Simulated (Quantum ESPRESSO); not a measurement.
## two Cr on Al sites of AlN, 4.37 Å apart: which magnetic order is lowest

Does two Cr on Al sites of AlN, 4.37 Å apart prefer parallel or opposed moments?

Calculated with Quantum ESPRESSO 7.5; PBE with U = 3.5 eV on Cr d (ortho-atomic projectors); plane waves with GBRV 1.5 PBE potentials, no spin-orbit coupling.

**1. The starting structure**

The cell holds 16 atoms: 2 Cr, 6 Al and 8 N. Cell: a = 6.224 Å, b = 6.224 Å, c = 4.982 Å, α = 90.0°, β = 90.0°, γ = 120.0°. It derives from AlN.

The lattice constants of the host were typed from memory of published values.

**2. Run 1, typed as ferro ++**

The signs are those of the starting moments on the seeded atoms, the atoms that are given a moment.

pw.in

```
&CONTROL
  calculation = 'scf'
  prefix = 'pwscf'
  outdir = './tmp'
  pseudo_dir = './pseudo'
  disk_io = 'nowf'
/
&SYSTEM
  ibrav = 0
  celldm(1) = 8
  nat = 16
  ntyp = 3
  ecutwfc = 40
  ecutrho = 280
  nbnd = 64
  occupations = 'smearing'
  smearing = 'fd'
  degauss = 0.00367493
  nspin = 2
  starting_magnetization(1) = 0.2857
  starting_magnetization(2) = 0
  starting_magnetization(3) = 0
/
&ELECTRONS
  conv_thr = 3.2d-08
  electron_maxstep = 150
  mixing_beta = 0.3
/
ATOMIC_SPECIES
Cr     51.9961 cr_pbe_v1.5.uspp.F.UPF
Al     26.9815 al_pbe_v1.uspp.F.UPF
N      14.0070 n_pbe_v1.2.uspp.F.UPF
CELL_PARAMETERS alat
   1.4702069249588    0.0000000000000    0.0000000000000
  -0.7351034624794    1.2732365191053    0.0000000000000
   0.0000000000000    0.0000000000000    1.1768269441107
ATOMIC_POSITIONS crystal
Cr      0.1666666700    0.3333333300    0.0000000000
Al      0.3333333300    0.1666666700    0.5000000000
N       0.1666666700    0.3333333300    0.3820000000
N       0.3333333300    0.1666666700    0.8820000000
Al      0.1666666700    0.8333333300    0.0000000000
Al      0.3333333300    0.6666666700    0.5000000000
N       0.1666666700    0.8333333300    0.3820000000
N       0.3333333300    0.6666666700    0.8820000000
Al      0.6666666700    0.3333333300    0.0000000000
Al      0.8333333300    0.1666666700    0.5000000000
N       0.6666666700    0.3333333300    0.3820000000
N       0.8333333300    0.1666666700    0.8820000000
Al      0.6666666700    0.8333333300    0.0000000000
Cr      0.8333333300    0.6666666700    0.5000000000
N       0.6666666700    0.8333333300    0.3820000000
N       0.8333333300    0.6666666700    0.8820000000
K_POINTS automatic
5 5 5 0 0 0
HUBBARD {ortho-atomic}
U Cr-3d 3.5000
```

The run is started by

```bash
$ OMP_NUM_THREADS=1 mpirun -n 4 pw.x -nk 4 -in pw.in > pw.out
```

What it wrote:

```text
Program PWSCF v.7.5 starts

     Message from routine setup:
     using ibrav=0 with symmetry is DISCOURAGED, use correct ibrav instead

     K-points division:     npool     =       4
     Subspace diagonalization in iterative solution of the eigenvalue problem:

     G-vector sticks info
     --------------------
     sticks:   dense  smooth     PW     G-vecs:    dense   smooth      PW
     Sum        2677    1519    433                89175    38515    5817

     Using Slab Decomposition

     bravais-lattice index     =            0
     lattice parameter (alat)  =       8.0000  a.u.
     unit-cell volume          =    1127.8987 (a.u.)^3
     number of atoms/cell      =           16
     number of atomic types    =            3
     number of electrons       =        86.00
     number of Kohn-Sham states=           64
     kinetic-energy cutoff     =      40.0000  Ry
     charge density cutoff     =     280.0000  Ry
     scf convergence threshold =      3.2E-08
     mixing beta               =       0.3000
     number of iterations used =            8  plain     mixing
     Exchange-correlation= SLA  PW   PBE  PBE
                           (   1   4   3   4   0   0   0)
     Hubbard projectors: ortho-atomic
     Hubbard parameters of DFT+U (Dudarev formulation) in eV:
     U(Cr-3d) =  3.5000

     Internal variables: lda_plus_u =T, lda_plus_u_kind = 0

     Internal variables: orbital_resolved =F, hub_pot_fix =F, apply_U = F

     celldm(1)=   8.000000  celldm(2)=   0.000000  celldm(3)=   0.000000
     celldm(4)=   0.000000  celldm(5)=   0.000000  celldm(6)=   0.000000

     crystal axes: (cart. coord. in units of alat)
               a(1) = (   1.470207   0.000000   0.000000 )
               a(2) = (  -0.735103   1.273237   0.000000 )
               a(3) = (   0.000000   0.000000   1.176827 )

     reciprocal axes: (cart. coord. in units 2 pi/alat)
               b(1) = (  0.680176  0.392700 -0.000000 )
               b(2) = (  0.000000  0.785400  0.000000 )
               b(3) = (  0.000000 -0.000000  0.849743 )

     PseudoPot. # 1 for Cr read from file:
     cr_pbe_v1.5.uspp.F.UPF
     Pseudo is Ultrasoft + core correction, Zval = 14.0
     Generated by new atomic code, or converted to UPF format
     Using radial grid of  857 points,  6 beta functions with:
                l(1) =   0
                l(2) =   0
                l(3) =   1
                l(4) =   1
                l(5) =   2
                l(6) =   2
     Q(r) pseudized with  8 coefficients,  rinner =    0.950   0.950   0.950
                                                       0.950   0.950

     PseudoPot. # 2 for Al read from file:
     al_pbe_v1.uspp.F.UPF
     Pseudo is Ultrasoft + core correction, Zval =  3.0
     Generated by new atomic code, or converted to UPF format
     Using radial grid of  893 points,  3 beta functions with:
                l(1) =   0
                l(2) =   1
                l(3) =   2
     Q(r) pseudized with  8 coefficients,  rinner =    0.900   0.900   0.900
                                                       0.900   0.900

     PseudoPot. # 3 for N  read from file:
     n_pbe_v1.2.uspp.F.UPF
     Pseudo is Ultrasoft + core correction, Zval =  5.0
     Generated by new atomic code, or converted to UPF format
     Using radial grid of  729 points,  4 beta functions with:
                l(1) =   0
                l(2) =   0
                l(3) =   1
                l(4) =   1
     Q(r) pseudized with  8 coefficients,  rinner =    0.900   0.900   0.900

     atomic species   valence    mass     pseudopotential
     Cr               14.00    51.99610     Cr( 1.00)
     Al                3.00    26.98150     Al( 1.00)
     N                 5.00    14.00700     N ( 1.00)

     Starting magnetic structure
     atomic species   magnetization
     Cr              0.286
     Al              0.000
     N               0.000

     12 Sym. Ops. (no inversion) found (10 have fractional translation)

   Cartesian axes

     site n.     atom                  positions (alat units)
         1        Cr     tau(   1) = (   0.0000000   0.4244122   0.0000000  )
         2        Al     tau(   2) = (   0.3675517   0.2122061   0.5884135  )
         3        N      tau(   3) = (   0.0000000   0.4244122   0.4495479  )
         4        N      tau(   4) = (   0.3675517   0.2122061   1.0379614  )
         5        Al     tau(   5) = (  -0.3675517   1.0610304   0.0000000  )
         6        Al     tau(   6) = (  -0.0000000   0.8488244   0.5884135  )
         7        N      tau(   7) = (  -0.3675517   1.0610304   0.4495479  )
         8        N      tau(   8) = (  -0.0000000   0.8488244   1.0379614  )
         9        Al     tau(   9) = (   0.7351035   0.4244122   0.0000000  )
        10        Al     tau(  10) = (   1.1026552   0.2122061   0.5884135  )
        11        N      tau(  11) = (   0.7351035   0.4244122   0.4495479  )
        12        N      tau(  12) = (   1.1026552   0.2122061   1.0379614  )
        13        Al     tau(  13) = (   0.3675517   1.0610304   0.0000000  )
        14        Cr     tau(  14) = (   0.7351035   0.8488244   0.5884135  )
        15        N      tau(  15) = (   0.3675517   1.0610304   0.4495479  )
        16        N      tau(  16) = (   0.7351035   0.8488244   1.0379614  )

     number of k points=    15  Fermi-Dirac smearing, width (Ry)=  0.0037
                       cart. coord. in units 2pi/alat
        k(    1) = (   0.0000000   0.0000000   0.0000000), wk =   0.0080000
        k(    2) = (   0.0000000   0.0000000   0.1699485), wk =   0.0160000
        k(    3) = (   0.0000000   0.0000000   0.3398970), wk =   0.0160000
        k(    4) = (   0.0000000   0.1570800   0.0000000), wk =   0.0480000
        k(    5) = (   0.0000000   0.1570800   0.1699485), wk =   0.0960000
        [... 10 further k-points ...]

     Dense  grid:    89175 G-vectors     FFT dimensions: (  64,  64,  54)

     Smooth grid:    38515 G-vectors     FFT dimensions: (  48,  48,  40)

     Check: negative core charge=   -0.000002
     Generating pointlists ...
     new r_m :   0.1842 (alat units)  1.4736 (a.u.) for type    1
     new r_m :   0.1842 (alat units)  1.4736 (a.u.) for type    2
     new r_m :   0.1842 (alat units)  1.4736 (a.u.) for type    3

     Initial potential from superposition of free atoms

     starting charge      83.9851, renormalised to      86.0000

     negative rho (up, down):  1.117E-03 5.818E-04

     STARTING HUBBARD OCCUPATIONS:

     =================== HUBBARD OCCUPATIONS ===================
     ------------------------ ATOM    1 ------------------------
     Tr[ns(  1)] (up, down, total) =   3.40000  0.00000  3.40000
     Atomic magnetic moment for atom   1 =   3.40000
     [... lines left out ...]
     ------------------------ ATOM   14 ------------------------
     Tr[ns( 14)] (up, down, total) =   3.40000  0.00000  3.40000
     Atomic magnetic moment for atom  14 =   3.40000
     [... lines left out ...]
     Number of occupied Hubbard levels =    6.8000

     Atomic wfc used for Hubbard projectors are orthogonalized

     Starting wfcs are   76 randomized atomic wfcs

     Self-consistent Calculation

     iteration #  1     ecut=    40.00 Ry     beta= 0.30
     Davidson diagonalization with overlap
     ethr =  1.00E-02,  avg # of iterations =  3.6

     =================== HUBBARD OCCUPATIONS ===================
     ------------------------ ATOM    1 ------------------------
     Tr[ns(  1)] (up, down, total) =   3.42390  0.39891  3.82281
     Atomic magnetic moment for atom   1 =   3.02499
     [... lines left out ...]
     ------------------------ ATOM   14 ------------------------
     Tr[ns( 14)] (up, down, total) =   3.42390  0.39891  3.82281
     Atomic magnetic moment for atom  14 =   3.02499
     [... lines left out ...]
     Number of occupied Hubbard levels =    7.6456

     negative rho (up, down):  0.000E+00 2.939E-03

     total energy              =    -552.52638888 Ry
     estimated scf accuracy    <       3.88314762 Ry

     total magnetization       =     6.00 Bohr mag/cell
     absolute magnetization    =     6.68 Bohr mag/cell

     iteration #  2     ecut=    40.00 Ry     beta= 0.30
     Davidson diagonalization with overlap
     ethr =  4.52E-03,  avg # of iterations =  2.0

     negative rho (up, down):  0.000E+00 4.367E-03

     total energy              =    -553.00665792 Ry
     estimated scf accuracy    <       0.42504222 Ry

     total magnetization       =     6.00 Bohr mag/cell
     absolute magnetization    =     7.11 Bohr mag/cell

     iteration #  3     ecut=    40.00 Ry     beta= 0.30
     Davidson diagonalization with overlap
     ethr =  4.94E-04,  avg # of iterations =  3.8

     negative rho (up, down):  0.000E+00 5.468E-03

     total energy              =    -553.07451068 Ry
     estimated scf accuracy    <       0.14916770 Ry

     total magnetization       =     6.00 Bohr mag/cell
     absolute magnetization    =     6.88 Bohr mag/cell

     [... further iterations left out ...]

     iteration # 12     ecut=    40.00 Ry     beta= 0.30
     Davidson diagonalization with overlap
     ethr =  4.01E-09,  avg # of iterations =  2.1

     negative rho (up, down):  0.000E+00 7.837E-03

     total energy              =    -553.10511188 Ry
     estimated scf accuracy    <       0.00000091 Ry

     total magnetization       =     6.00 Bohr mag/cell
     absolute magnetization    =     6.98 Bohr mag/cell

     iteration # 13     ecut=    40.00 Ry     beta= 0.30
     Davidson diagonalization with overlap
     ethr =  1.06E-09,  avg # of iterations =  2.0

     negative rho (up, down):  0.000E+00 7.838E-03

     total energy              =    -553.10511223 Ry
     estimated scf accuracy    <       0.00000019 Ry

     total magnetization       =     6.00 Bohr mag/cell
     absolute magnetization    =     6.98 Bohr mag/cell

     iteration # 14     ecut=    40.00 Ry     beta= 0.30
     Davidson diagonalization with overlap
     ethr =  2.19E-10,  avg # of iterations =  2.5

     negative rho (up, down):  0.000E+00 7.839E-03

     total energy              =    -553.10511290 Ry
     estimated scf accuracy    <       0.00000004 Ry

     total magnetization       =     6.00 Bohr mag/cell
     absolute magnetization    =     6.98 Bohr mag/cell

     iteration # 15     ecut=    40.00 Ry     beta= 0.30
     Davidson diagonalization with overlap
     ethr =  4.55E-11,  avg # of iterations =  2.1

     negative rho (up, down):  0.000E+00 7.838E-03

     Magnetic moment per site  (integrated on atomic sphere of radius R)
     atom   1 (R=0.184)  charge= 10.7329  magn=  2.3474
     atom   2 (R=0.184)  charge=  0.4641  magn=  0.0113
     atom   3 (R=0.184)  charge=  4.1774  magn= -0.0285
     atom   4 (R=0.184)  charge=  4.1745  magn= -0.0518
     atom   5 (R=0.184)  charge=  0.4641  magn=  0.0113
     atom   6 (R=0.184)  charge=  0.4641  magn=  0.0113
     atom   7 (R=0.184)  charge=  4.1745  magn= -0.0518
     atom   8 (R=0.184)  charge=  4.1745  magn= -0.0518
     atom   9 (R=0.184)  charge=  0.4641  magn=  0.0113
     atom  10 (R=0.184)  charge=  0.4641  magn=  0.0113
     atom  11 (R=0.184)  charge=  4.1745  magn= -0.0518
     atom  12 (R=0.184)  charge=  4.1745  magn= -0.0518
     atom  13 (R=0.184)  charge=  0.4641  magn=  0.0113
     atom  14 (R=0.184)  charge= 10.7329  magn=  2.3474
     atom  15 (R=0.184)  charge=  4.1745  magn= -0.0518
     atom  16 (R=0.184)  charge=  4.1774  magn= -0.0285

     End of self-consistent calculation

     =================== HUBBARD OCCUPATIONS ===================
     ------------------------ ATOM    1 ------------------------
     Tr[ns(  1)] (up, down, total) =   3.64919  0.65174  4.30093
     Atomic magnetic moment for atom   1 =   2.99745
     [... lines left out ...]
     ------------------------ ATOM   14 ------------------------
     Tr[ns( 14)] (up, down, total) =   3.64919  0.65174  4.30093
     Atomic magnetic moment for atom  14 =   2.99745
     [... lines left out ...]
     Number of occupied Hubbard levels =    8.6019

     [... lines left out ...]
     the Fermi energy is    10.9154 ev

!    total energy              =    -553.10511315 Ry
     estimated scf accuracy    <       0.00000002 Ry
     smearing contrib. (-TS)   =      -0.00239184 Ry
     internal energy E=F+TS    =    -553.10272131 Ry

     The total energy is F=E-TS. E is the sum of the following terms:
     one-electron contribution =    -269.47611544 Ry
     hartree contribution      =     182.03578077 Ry
     xc contribution           =    -115.59112542 Ry
     ewald contribution        =    -350.39620914 Ry
     Hubbard energy            =       0.32494792 Ry

     total magnetization       =     6.00 Bohr mag/cell
     absolute magnetization    =     6.98 Bohr mag/cell

     convergence has been achieved in  15 iterations

=------------------------------------------------------------------------------=
   JOB DONE.
=------------------------------------------------------------------------------=
```

The job ended after 53 s (4 MPI ranks of AMD EPYC 9R14 (Zen 4), shared host; peak memory 0.82 GiB; 3.5 min of CPU time).

Spin moment in the atom's sphere by atom:

| atom | spin moment in the atom's sphere (μB) |
| --- | --- |
| Cr1 | 2.35 |
| Al2 | 0.01 |
| N3 | -0.03 |
| N4 | -0.05 |
| Al5 | 0.01 |
| Al6 | 0.01 |
| N7 | -0.05 |
| N8 | -0.05 |
| Al9 | 0.01 |
| Al10 | 0.01 |
| N11 | -0.05 |
| N12 | -0.05 |
| Al13 | 0.01 |
| Cr14 | 2.35 |
| N15 | -0.05 |
| N16 | -0.03 |

Numbers from this step:

```
smearing term TS       : 0.03254 eV
magnetization          : 6 μB
absolute magnetization : 6.975 μB
final state            : ferromagnetic
```

Spin density in the ac plane at fractional y = 0.333, with atoms of Cr and N and Al within 0.2 Å of it.

Values in e/Å³, 7 rows by 16 columns, each cell a mean:
```
 0.1  0.6  1.5  1.4  0.5  0.1  0.0  0.0  0.0  0.0  0.0  0.0  0.0  0.0  0.0  0.0
 0.0  0.0  0.0  0.0  0.0  0.0  0.0  0.0  0.0  0.0  0.0  0.0  0.0  0.0  0.0  0.0
 0.0  0.0  0.0  0.0  0.0  0.0  0.0  0.0  0.0  0.0  0.0  0.0  0.0  0.0  0.0  0.0
 0.0  0.0  0.0  0.0  0.0  0.0  0.0  0.0  0.0  0.0  0.0  0.0  0.0  0.0  0.0  0.0
 0.0  0.0 -0.1 -0.1  0.0  0.0  0.0  0.0  0.0  0.0  0.0  0.0  0.0  0.0  0.0  0.0
 0.0  0.1  0.1  0.1  0.1  0.0  0.0  0.0  0.0  0.0  0.0  0.0  0.0  0.0  0.0  0.0
 0.1  0.8  2.1  2.0  0.6  0.1  0.0  0.0  0.0  0.0  0.0  0.0  0.0  0.0  0.0  0.0
```
Columns run along a (6.2 Å), rows up along c (5.0 Å). Atoms in or near the plane, at fractional coordinates: Cr at (0.17, 0.00), N at (0.17, 0.38), Al at (0.67, 0.00), N at (0.67, 0.38).

Valence density in the ac plane at fractional y = 0.333, with atoms of Cr and N and Al within 0.2 Å of it. It is the smooth field of the valence electrons, not physical close to the nuclei.

Ten steps, logarithmic in the rise over the least value, from '_' (0 e/Å³) to '@' (12 e/Å³), each cell a mean:
```
--##@@@@%%==----::::__..__..::----
::==****==------::::______::::----
............::::::..______..::::::
____________......__________......
____....____________......________
..::----::..____..::------::..____
::==****++--..__::--++**++==::....
--++####**--....::==**##**++::....
--++**##++--..__..==**##**==::__..
..--++++==::____..::==++==--..____
..--====--..______..::--::..______
::++%%%%**::..____..______________
--##@@@@%%==::::::..__--......::::
```
Columns run along a (6.2 Å), rows up along c (5.0 Å). Atoms in or near the plane, at fractional coordinates: Cr at (0.17, 0.00), N at (0.17, 0.38), Al at (0.67, 0.00), N at (0.67, 0.38).

[end of part 1 of 2]

[Logs and program files are shortened in this print: banners, set-up blocks, solver, clock and traceback lines can be left out without a mark of their own.]

[Logs are printed without paths, hosts, clocks, repeated set-up lines and the standing remarks that a program may print on its own settings, such as how far it seeks lower states.]

[Hosts, paths, dates, database ids (printed as entryN), source tags and the programs' standing remarks are cut or masked in the printed files.]

[Where a cell is said to come from a database of computed structures, the database is the Materials Project.]
